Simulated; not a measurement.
# From contact to tunnelling in a linear Ba chain, part 5 of 5

Wanted: the passage from contact to tunnelling in a linear Ba chain.

DFT PBE, plane waves, PAW; relaxation of a chain's period (the session's first sound run).

So far, conductance of the junction (G₀): step 4 (the open system, stretch of the bond -0.2 Å) 1.94; step 5 (stretch of the bond 0.3 Å) 1.88; step 7 (stretch of the bond 0.7 Å) 1.47; step 8 (stretch of the bond 1.2 Å) 1.02.

## (11) Transmission, stretch of the bond 3.3 Å

Level of this step: DFT PBE, plane waves, PAW; transmission of a junction in a chain.

The bond is now opened by 3.3 Å, the other bonds kept.

The cell differs from the one that the last finished run ended in (c 50.556 → 52.656 Å).

input.yaml

```yaml
crystal:
  lattice:
    - [12.0, 0.0, 0.0]
    - [0.0, 12.0, 0.0]
    - [0.0, 0.0, 52.6559640751]
  atoms:
    - { symbol: Ba, position: [0.5, 0.5, 0.0], spin: 0.35 }
    - { symbol: Ba, position: [0.5, 0.5, 0.078110753], spin: 0.35 }
    - { symbol: Ba, position: [0.5, 0.5, 0.156221506], spin: 0.35 }
    - { symbol: Ba, position: [0.5, 0.5, 0.234332259], spin: 0.35 }
    - { symbol: Ba, position: [0.5, 0.5, 0.312443012], spin: 0.35 }
    - { symbol: Ba, position: [0.5, 0.5, 0.390553765], spin: 0.35 }
    - { symbol: Ba, position: [0.5, 0.5, 0.531335482], spin: 0.35 }
    - { symbol: Ba, position: [0.5, 0.5, 0.609446235], spin: 0.35 }
    - { symbol: Ba, position: [0.5, 0.5, 0.687556988], spin: 0.35 }
    - { symbol: Ba, position: [0.5, 0.5, 0.765667741], spin: 0.35 }
    - { symbol: Ba, position: [0.5, 0.5, 0.843778494], spin: 0.35 }
    - { symbol: Ba, position: [0.5, 0.5, 0.921889247], spin: 0.35 }
magnetization:
  spin_polarized: true
kpoints:
  mp_grid: { grid: [1, 1, 3] }
scf:
  occupations: { method: fermi_dirac, width: 0.05 }
hamiltonian:
  xc: pbe
output:
  transmission:
    e_range: [-2, 2]
    de: 0.035
    kmesh: [1, 1]
    reduced_basis: true
    leads: [[11, 0]]
  dos: { projected: true, e_range: [-4, 3] }
  write_potential: true
  write_density: true
  volumetric_format: npy
```

Launch:

```sh
> dft run input.yaml --threads 8 --pin off --max-ram 16384MiB --backend cpu --events-out ev --progress --plain --runs-dir out
```

Numbers of over 12 decimals in the logs are rounded to 6 here.

Output:

```text
Engine: dft, aarch64-unknown-linux-gnu
Pseudopotentials: kind: paw
Pseudopotential: Ba, paw, valence charge 10, recommended cutoff 420 eV (normal), Ba.paw
Functional definition: PBE
  parameter kappa = 0.804
  parameter beta = 0.066725
  exchange = pbe_x(kappa = kappa, mu = beta*pi^2/3)
  correlation = pbe_c(beta = beta)
Crystal: 12 atoms, lattice volume = 7582.459 Å³
Basis set: ecut = 420 eV, 148143 PW (Γ)
Bands: 75, of which v1, the nominal top of the filled ones, is band 60 counted from 1 (59 counted from 0)
Symmetry: 16 space group operations
Space group: P4/mmm (ITA 123), of the structure as read, at distance tolerance 2.0e-4 Å
Magnetic group: BNS 123.339 (UNI 999), of the structure as read, at distance tolerance 2.0e-4 Å
k-points: 2 of 3
Non-local potential: Ba, projectors of the file, l = 0: 3, l = 1: 2, l = 2: 2, l = 3: 2
PAW form: soft (Blöchl's): semilocal exchange-correlation on the pseudo side does not see the compensation charge
PAW one-centre angular grid: Ba, 194 points (default); XC on 64 Gauss nodes
Initial density: superposition of atomic densities (neutral atoms: chi_scale 0, normalization atom)
Starting moments: Σ|m| = 4.2 μB on 12 of 12 sites
Initial wavefunctions: pseudopotential atomic-orbital guess
Functional: x = pbe(κ = 0.804, μ = 0.219515), c = pbe(β = 0.066725)
SCF iter   1: F=—  HF=-71378.569427 eV  |F-HF|=—  |Δ(HF+E_count)|=         —  Δρ=3.38e-3 (↑3.33e-3 ↓3.38e-3)  dr2=2.13e1  dr2_m=1.57e-1  M=2.840 μB ∫|m|=2.840 μB  β_m=0.30  ethr=3.10e-3  ⟨swp⟩=36.2  Hψ=3461  notcnv=0
preconditioner: auto → none  [metal: Δε(μ)=0.030 eV  Ē_g=0.925 eV  σ=0.050 eV  W_gap=0.15  n_scr=330 (ndim 8)  ℏωp=2.1 eV  f_vac=0.654  D(μ)=56.88/eV (n_scr^D=182)  sad-step TF]
SCF iter   2: F=—  HF=-71377.239040 eV  |F-HF|=—  |Δ(HF+E_count)|=    1.33e0  Δρ=2.50e-3 (↑2.50e-3 ↓2.24e-3)  dr2=8.03e0  dr2_m=7.87e-2  M=3.507 μB ∫|m|=3.507 μB  β_m=0.30  ethr=3.10e-3  ⟨swp⟩=1.5  Hψ=350  notcnv=0
SCF iter   3: F=—  HF=-71386.481562 eV  |F-HF|=—  |Δ(HF+E_count)|=    9.24e0  Δρ=4.35e-3 (↑4.35e-3 ↓4.02e-3)  dr2=4.40e2  dr2_m=6.43e-2  M=1.784 μB ∫|m|=1.792 μB  β_m=0.30  ethr=3.10e-3  ⟨swp⟩=9.0  Hψ=1580  notcnv=0  defer=2
SCF iter   4: F=—  HF=-71382.389504 eV  |F-HF|=—  |Δ(HF+E_count)|=    4.09e0  Δρ=3.71e-3 (↑3.71e-3 ↓3.56e-3)  dr2=1.01e2  dr2_m=4.17e-2  M=0.806 μB ∫|m|=0.897 μB  β_m=0.30  ethr=3.10e-3  ⟨swp⟩=13.2  Hψ=1596  notcnv=0  defer=9
SCF iter   5: F=—  HF=-71376.220370 eV  |F-HF|=—  |Δ(HF+E_count)|=    6.17e0  Δρ=1.09e-3 (↑1.09e-3 ↓8.88e-4)  dr2=4.02e0  dr2_m=1.39e-2  M=2.928 μB ∫|m|=2.940 μB  β_m=0.30  ethr=3.10e-3  ⟨swp⟩=9.8  Hψ=800  notcnv=0  defer=11
SCF iter   6: F=—  HF=-71376.188448 eV  |F-HF|=—  |Δ(HF+E_count)|=   3.19e-2  Δρ=1.09e-3 (↑1.09e-3 ↓6.31e-4)  dr2=7.06e0  dr2_m=1.30e-2  M=3.315 μB ∫|m|=3.322 μB  β_m=0.30  ethr=3.10e-3  ⟨swp⟩=5.0  Hψ=439  notcnv=0  defer=1
SCF iter   7: F=—  HF=-71376.186544 eV  |F-HF|=—  |Δ(HF+E_count)|=   1.90e-3  Δρ=9.82e-4 (↑9.82e-4 ↓4.61e-4)  dr2=1.61e0  dr2_m=2.12e-2  M=4.614 μB ∫|m|=4.616 μB  β_m=0.30  ethr=3.10e-3  ⟨swp⟩=4.0  Hψ=381  notcnv=0  defer=3
SCF iter   8: F=—  HF=-71376.323414 eV  |F-HF|=—  |Δ(HF+E_count)|=   1.37e-1  Δρ=1.21e-3 (↑1.21e-3 ↓4.52e-4)  dr2=3.33e0  dr2_m=2.73e-2  M=5.250 μB ∫|m|=5.262 μB  β_m=0.30  ethr=1.34e-3  ⟨swp⟩=3.0  Hψ=394  notcnv=0  defer=1
SCF iter   9: F=—  HF=-71376.288106 eV  |F-HF|=—  |Δ(HF+E_count)|=   3.53e-2  Δρ=6.97e-4 (↑6.97e-4 ↓4.73e-4)  dr2=2.06e-1  dr2_m=2.07e-2  M=6.100 μB ∫|m|=6.114 μB  β_m=1.00  ethr=1.34e-3  ⟨swp⟩=3.5  Hψ=320  notcnv=0  defer=1
SCF iter  10: F=—  HF=-71376.476123 eV  |F-HF|=—  |Δ(HF+E_count)|=   1.88e-1  Δρ=5.77e-4 (↑5.77e-4 ↓4.01e-4)  dr2=2.74e-1  dr2_m=1.38e-2  M=7.724 μB ∫|m|=7.778 μB  β_m=0.30  ethr=1.71e-4  ⟨swp⟩=7.8  Hψ=769  notcnv=0  defer=3
[...]
spin-set hold released at iteration 13 (site moments contracting): the magnetisation degrees of freedom join the quasi-Newton model from the next iteration; the mixer history was flushed
[...]
SCF iter  30: F=—  HF=-71376.583361 eV  |F-HF|=—  |Δ(HF+E_count)|=   5.86e-7  Δρ=8.11e-7 (↑8.11e-7 ↓7.09e-7)  dr2=5.32e-7  dr2_m=3.10e-8  M=9.028 μB ∫|m|=9.203 μB  β_m=0.32  ethr=6.66e-10  ⟨swp⟩=4.5  Hψ=598  notcnv=0
SCF iter  31: F=—  HF=-71376.583361 eV  |F-HF|=—  |Δ(HF+E_count)|=   3.39e-7  Δρ=6.41e-7 (↑6.41e-7 ↓4.99e-7)  dr2=8.22e-8  dr2_m=1.89e-8  M=9.029 μB ∫|m|=9.203 μB  β_m=0.44  ethr=8.33e-11  ⟨swp⟩=15.2  Hψ=1569  notcnv=0
SCF iter  32: F=—  HF=-71376.583361 eV  |F-HF|=—  |Δ(HF+E_count)|=   2.77e-7  Δρ=6.37e-7 (↑6.37e-7 ↓3.52e-7)  dr2=3.55e-7  dr2_m=1.14e-8  M=9.030 μB ∫|m|=9.204 μB  β_m=0.32  ethr=6.85e-11  ⟨swp⟩=6.2  Hψ=753  notcnv=0  recentre
SCF iter  33: F=—  HF=-71376.583361 eV  |F-HF|=—  |Δ(HF+E_count)|=   2.63e-8  Δρ=5.24e-7 (↑5.24e-7 ↓3.09e-7)  dr2=9.73e-7  dr2_m=9.54e-9  M=9.030 μB ∫|m|=9.204 μB  β_m=0.22  ethr=6.85e-11  ⟨swp⟩=8.5  Hψ=780  notcnv=0
SCF iter  34: F=—  HF=-71376.583361 eV  |F-HF|=—  |Δ(HF+E_count)|=   7.02e-8  Δρ=3.05e-7 (↑3.05e-7 ↓2.39e-7)  dr2=7.73e-8  dr2_m=4.61e-9  M=9.031 μB ∫|m|=9.205 μB  β_m=0.25  ethr=6.85e-11  ⟨swp⟩=1.5  Hψ=845  notcnv=0
SCF iter  35: F=—  HF=-71376.583361 eV  |F-HF|=—  |Δ(HF+E_count)|=   2.23e-8  Δρ=2.31e-7 (↑2.31e-7 ↓2.03e-7)  dr2=1.66e-8  dr2_m=3.00e-9  M=9.031 μB ∫|m|=9.205 μB  β_m=0.34  ethr=6.44e-11  ⟨swp⟩=3.5  Hψ=362  notcnv=0
SCF iter  36: F=—  HF=-71376.583361 eV  |F-HF|=—  |Δ(HF+E_count)|=   3.07e-8  Δρ=2.39e-7 (↑2.39e-7 ↓1.59e-7)  dr2=2.42e-8  dr2_m=2.50e-9  M=9.031 μB ∫|m|=9.205 μB  β_m=0.28  ethr=1.39e-11  ⟨swp⟩=5.0  Hψ=680  notcnv=0
SCF iter  37: F=—  HF=-71376.583361 eV  |F-HF|=—  |Δ(HF+E_count)|=   2.32e-8  Δρ=1.35e-7 (↑1.35e-7 ↓1.30e-7)  dr2=6.47e-9  dr2_m=1.11e-9  M=9.031 μB ∫|m|=9.205 μB  β_m=0.25  ethr=1.39e-11  ⟨swp⟩=5.5  Hψ=672  notcnv=0
SCF iter  38: F=—  HF=-71376.583361 eV  |F-HF|=—  |Δ(HF+E_count)|=   7.42e-9  Δρ=1.28e-7 (↑1.28e-7 ↓1.12e-7)  dr2=5.92e-9  dr2_m=8.79e-10  M=9.032 μB ∫|m|=9.205 μB  β_m=0.26  ethr=5.39e-12  ⟨swp⟩=5.0  Hψ=683  notcnv=0
SCF iter  39: F=-71376.583361 eV  HF=-71376.583361 eV  |F-HF|=9.46e-10  |Δ(HF+E_count)|=   4.98e-9  Δρ=9.98e-8 (↑9.98e-8 ↓9.16e-8)  dr2=3.74e-9  dr2_m=5.68e-10  M=9.032 μB ∫|m|=9.205 μB  ethr=4.94e-12  ⟨swp⟩=4.2  Hψ=579  notcnv=0
SCF 1 converged in 39 iterations: F = -71376.583361 eV  dr2 = 3.74e-9
[...]
transmission: 132 of 792 steps passed
```

It took 4.5 min on 8 threads of Arm Neoverse V2, shared host; peak memory 12 GiB.

The run was cut off at the time limit after its SCF cycle had converged; no result of it is taken.

## (12) Transmission, stretch of the bond 4.2 Å

The bond is now opened by 4.2 Å, the other bonds kept.

The cell differs from the one that the last finished run ended in (c 50.556 → 53.556 Å).

input.yaml, the sections that differ from step 11:

```yaml
crystal:
  lattice:
    - [12.0, 0.0, 0.0]
    - [0.0, 12.0, 0.0]
    - [0.0, 0.0, 53.5559640751]
  atoms:
    - { symbol: Ba, position: [0.5, 0.5, 0.0], spin: 0.35 }
    - { symbol: Ba, position: [0.5, 0.5, 0.076798113], spin: 0.35 }
    - { symbol: Ba, position: [0.5, 0.5, 0.153596227], spin: 0.35 }
    - { symbol: Ba, position: [0.5, 0.5, 0.23039434], spin: 0.35 }
    - { symbol: Ba, position: [0.5, 0.5, 0.307192454], spin: 0.35 }
    - { symbol: Ba, position: [0.5, 0.5, 0.383990567], spin: 0.35 }
    - { symbol: Ba, position: [0.5, 0.5, 0.539211319], spin: 0.35 }
    - { symbol: Ba, position: [0.5, 0.5, 0.616009433], spin: 0.35 }
    - { symbol: Ba, position: [0.5, 0.5, 0.692807546], spin: 0.35 }
    - { symbol: Ba, position: [0.5, 0.5, 0.76960566], spin: 0.35 }
    - { symbol: Ba, position: [0.5, 0.5, 0.846403773], spin: 0.35 }
    - { symbol: Ba, position: [0.5, 0.5, 0.923201887], spin: 0.35 }
# magnetization, kpoints, scf, hamiltonian, output: as in step 11
```

Output:

```text
Engine: dft, aarch64-unknown-linux-gnu
Pseudopotentials: kind: paw
Pseudopotential: Ba, paw, valence charge 10, recommended cutoff 420 eV (normal), Ba.paw
Functional definition: PBE
  parameter kappa = 0.804
  parameter beta = 0.066725
  exchange = pbe_x(kappa = kappa, mu = beta*pi^2/3)
  correlation = pbe_c(beta = beta)
Crystal: 12 atoms, lattice volume = 7712.059 Å³
Basis set: ecut = 420 eV, 150667 PW (Γ)
Bands: 75, of which v1, the nominal top of the filled ones, is band 60 counted from 1 (59 counted from 0)
Symmetry: 16 space group operations
Space group: P4/mmm (ITA 123), of the structure as read, at distance tolerance 2.0e-4 Å
Magnetic group: BNS 123.339 (UNI 999), of the structure as read, at distance tolerance 2.0e-4 Å
k-points: 2 of 3
Non-local potential: Ba, projectors of the file, l = 0: 3, l = 1: 2, l = 2: 2, l = 3: 2
PAW form: soft (Blöchl's): semilocal exchange-correlation on the pseudo side does not see the compensation charge
PAW one-centre angular grid: Ba, 194 points (default); XC on 64 Gauss nodes
Initial density: superposition of atomic densities (neutral atoms: chi_scale 0, normalization atom)
Starting moments: Σ|m| = 4.2 μB on 12 of 12 sites
Initial wavefunctions: pseudopotential atomic-orbital guess
Functional: x = pbe(κ = 0.804, μ = 0.219515), c = pbe(β = 0.066725)
SCF iter   1: F=—  HF=-71378.574634 eV  |F-HF|=—  |Δ(HF+E_count)|=         —  Δρ=3.35e-3 (↑3.33e-3 ↓3.35e-3)  dr2=2.17e1  dr2_m=1.57e-1  M=2.842 μB ∫|m|=2.842 μB  β_m=0.30  ethr=3.10e-3  ⟨swp⟩=33.5  Hψ=3458  notcnv=0
preconditioner: auto → none  [metal: Δε(μ)=0.009 eV  Ē_g=0.936 eV  σ=0.050 eV  W_gap=0.05  n_scr=330 (ndim 8)  ℏωp=2.1 eV  f_vac=0.657  D(μ)=56.73/eV (n_scr^D=182)  sad-step TF]
SCF iter   2: F=—  HF=-71377.218963 eV  |F-HF|=—  |Δ(HF+E_count)|=    1.36e0  Δρ=2.51e-3 (↑2.51e-3 ↓2.22e-3)  dr2=8.23e0  dr2_m=7.90e-2  M=3.514 μB ∫|m|=3.514 μB  β_m=0.30  ethr=3.10e-3  ⟨swp⟩=1.0  Hψ=348  notcnv=0
SCF iter   3: F=—  HF=-71386.498861 eV  |F-HF|=—  |Δ(HF+E_count)|=    9.28e0  Δρ=4.33e-3 (↑4.33e-3 ↓4.01e-3)  dr2=4.44e2  dr2_m=6.49e-2  M=1.784 μB ∫|m|=1.792 μB  β_m=0.30  ethr=3.10e-3  ⟨swp⟩=10.2  Hψ=1769  notcnv=0  defer=2
SCF iter   4: F=—  HF=-71382.508527 eV  |F-HF|=—  |Δ(HF+E_count)|=    3.99e0  Δρ=3.73e-3 (↑3.73e-3 ↓3.55e-3)  dr2=1.04e2  dr2_m=4.25e-2  M=0.865 μB ∫|m|=0.879 μB  β_m=0.30  ethr=3.10e-3  ⟨swp⟩=14.2  Hψ=1757  notcnv=0  defer=6
SCF iter   5: F=—  HF=-71376.248988 eV  |F-HF|=—  |Δ(HF+E_count)|=    6.26e0  Δρ=1.21e-3 (↑1.21e-3 ↓9.44e-4)  dr2=6.84e0  dr2_m=1.52e-2  M=2.975 μB ∫|m|=2.979 μB  β_m=0.30  ethr=3.10e-3  ⟨swp⟩=11.0  Hψ=1006  notcnv=0  defer=6
SCF iter   6: F=—  HF=-71376.203702 eV  |F-HF|=—  |Δ(HF+E_count)|=   4.53e-2  Δρ=1.12e-3 (↑1.12e-3 ↓6.16e-4)  dr2=7.86e0  dr2_m=1.37e-2  M=3.288 μB ∫|m|=3.294 μB  β_m=0.30  ethr=3.10e-3  ⟨swp⟩=4.0  Hψ=516  notcnv=0
SCF iter   7: F=—  HF=-71376.137018 eV  |F-HF|=—  |Δ(HF+E_count)|=   6.67e-2  Δρ=9.06e-4 (↑9.06e-4 ↓4.32e-4)  dr2=7.58e-1  dr2_m=2.13e-2  M=4.642 μB ∫|m|=4.646 μB  β_m=1.00  ethr=3.10e-3  ⟨swp⟩=4.8  Hψ=473  notcnv=0  defer=2
SCF iter   8: F=—  HF=-71376.459964 eV  |F-HF|=—  |Δ(HF+E_count)|=   3.23e-1  Δρ=1.25e-3 (↑1.25e-3 ↓4.78e-4)  dr2=2.86e0  dr2_m=3.12e-2  M=6.791 μB ∫|m|=6.828 μB  β_m=0.30  ethr=6.32e-4  ⟨swp⟩=6.0  Hψ=617  notcnv=0  defer=1
SCF iter   9: F=—  HF=-71376.394879 eV  |F-HF|=—  |Δ(HF+E_count)|=   6.51e-2  Δρ=7.24e-4 (↑7.24e-4 ↓4.95e-4)  dr2=6.07e-1  dr2_m=1.95e-2  M=7.428 μB ∫|m|=7.474 μB  β_m=1.00  ethr=6.32e-4  ⟨swp⟩=4.2  Hψ=401  notcnv=0  defer=1
SCF iter  10: F=—  HF=-71376.582395 eV  |F-HF|=—  |Δ(HF+E_count)|=   1.88e-1  Δρ=9.62e-4 (↑9.62e-4 ↓2.78e-4)  dr2=1.79e0  dr2_m=1.86e-2  M=8.071 μB ∫|m|=8.198 μB  β_m=0.30  ethr=5.06e-4  ⟨swp⟩=6.2  Hψ=584  notcnv=0
[...]
Mixer restart at iter 16: flushing history
spin-set hold released at iteration 16 (site moments' squared step at or under half its running peak, from the soft ceiling on): the magnetisation degrees of freedom join the quasi-Newton model from the next iteration; the mixer history was flushed
SCF iter  17: F=—  HF=-71376.559240 eV  |F-HF|=—  |Δ(HF+E_count)|=   8.84e-3  Δρ=2.42e-4 (↑2.42e-4 ↓4.53e-5)  dr2=4.63e-1  dr2_m=9.22e-4  M=8.934 μB ∫|m|=9.097 μB  β_m=0.10  ethr=9.71e-7  ⟨swp⟩=7.2  Hψ=826  notcnv=0  recentre
SCF iter  18: F=—  HF=-71376.550549 eV  |F-HF|=—  |Δ(HF+E_count)|=   8.69e-3  Δρ=5.66e-5 (↑5.66e-5 ↓2.79e-5)  dr2=1.03e-2  dr2_m=7.50e-5  M=8.926 μB ∫|m|=9.094 μB  β_m=0.06  ethr=9.71e-7  ⟨swp⟩=7.2  Hψ=718  notcnv=0
SCF iter  19: F=—  HF=-71376.550434 eV  |F-HF|=—  |Δ(HF+E_count)|=   1.15e-4  Δρ=4.57e-5 (↑4.57e-5 ↓2.69e-5)  dr2=7.69e-4  dr2_m=5.96e-5  M=8.931 μB ∫|m|=9.099 μB  β_m=0.03  ethr=9.71e-7  ⟨swp⟩=2.0  Hψ=340  notcnv=0
SCF iter  20: F=—  HF=-71376.550502 eV  |F-HF|=—  |Δ(HF+E_count)|=   6.80e-5  Δρ=3.80e-5 (↑3.80e-5 ↓2.54e-5)  dr2=2.97e-4  dr2_m=4.70e-5  M=8.933 μB ∫|m|=9.103 μB  β_m=0.03  ethr=6.41e-7  ⟨swp⟩=1.0  Hψ=300  notcnv=0
SCF iter  21: F=—  HF=-71376.550670 eV  |F-HF|=—  |Δ(HF+E_count)|=   1.69e-4  Δρ=2.97e-5 (↑2.97e-5 ↓2.40e-5)  dr2=1.48e-4  dr2_m=3.50e-5  M=8.940 μB ∫|m|=9.112 μB  β_m=0.14  ethr=2.47e-7  ⟨swp⟩=3.0  Hψ=371  notcnv=0
SCF iter  22: F=—  HF=-71376.550934 eV  |F-HF|=—  |Δ(HF+E_count)|=   2.63e-4  Δρ=2.12e-5 (↑2.12e-5 ↓1.79e-5)  dr2=5.11e-5  dr2_m=2.07e-5  M=8.959 μB ∫|m|=9.135 μB  β_m=0.15  ethr=1.23e-7  ⟨swp⟩=3.2  Hψ=414  notcnv=0
SCF iter  23: F=—  HF=-71376.551589 eV  |F-HF|=—  |Δ(HF+E_count)|=   6.55e-4  Δρ=1.18e-5 (↑1.18e-5 ↓1.10e-5)  dr2=1.45e-5  dr2_m=8.06e-6  M=8.986 μB ∫|m|=9.167 μB  β_m=0.20  ethr=4.26e-8  ⟨swp⟩=5.2  Hψ=720  notcnv=0
SCF iter  24: F=—  HF=-71376.551663 eV  |F-HF|=—  |Δ(HF+E_count)|=   7.48e-5  Δρ=8.43e-6 (↑7.96e-6 ↓8.43e-6)  dr2=9.29e-6  dr2_m=4.22e-6  M=8.998 μB ∫|m|=9.181 μB  β_m=0.27  ethr=1.21e-8  ⟨swp⟩=5.0  Hψ=749  notcnv=0
SCF iter  25: F=—  HF=-71376.551713 eV  |F-HF|=—  |Δ(HF+E_count)|=   4.92e-5  Δρ=5.91e-6 (↑5.31e-6 ↓5.91e-6)  dr2=6.00e-6  dr2_m=2.01e-6  M=9.010 μB ∫|m|=9.194 μB  β_m=0.36  ethr=7.74e-9  ⟨swp⟩=4.8  Hψ=678  notcnv=0
Error: SIGTERM received: cancelled by the caller after 25 completed SCF iterations
```

Run time: 59 s. Hardware: 8 threads; peak memory 12 GiB.

Residual by cycle:

cycle, log10 residual and a bar from the least value:
```
        1        1.3 #########################
        3        2.6 ##############################
        5        0.8 #######################
        8        0.5 ######################
       10        0.3 #####################
       12       -1.3 ###############
       14       -1.1 ################
       16       -2.4 ###########
       18       -2.0 ############
       21       -3.8 #####
       23       -4.8 #
       25       -5.2
```

The run was cut off at its time limit.

After 25 cycles the residual stands at 6.0e-6.

The program's message: “Error: SIGTERM received: cancelled by the caller after 25 completed SCF iterations”

## (13) Summary of results

* conductance, bond stretched by -0.2 Å: 1.94 G₀
* conductance, bond stretched by 0.3 Å: 1.88 G₀
* conductance, bond stretched by 0.7 Å: 1.47 G₀
* conductance, bond stretched by 1.2 Å: 1.02 G₀

In words: The conductance falls from 1.94 G₀ to 1.02 G₀ as the bond goes from -0.2 to 1.2 Å of stretch. The other bonds were kept at the relaxed length, so the jump to contact of a real chain is absent. Transport is coherent and elastic here: the atoms are frozen, so scattering by vibrations plays no part. Spin-orbit coupling is left out, which matters for the bands of heavy atoms. No search over magnetic orders was made; another may lie lower. For the perfect chain only parallel moments were started; its antiparallel and spiral orders were not tested. The lead's cell of one atom keeps the chain straight and evenly spaced; a zigzag or dimerised form may lie lower.

[Logs are printed without paths, hosts, clocks, repeated set-up lines and the standing remarks that a program may print on its own settings, such as how far it seeks lower states.]

[Hosts, paths, dates, database ids (printed as entryN), source tags and the programs' standing remarks are cut or masked in the printed files.]
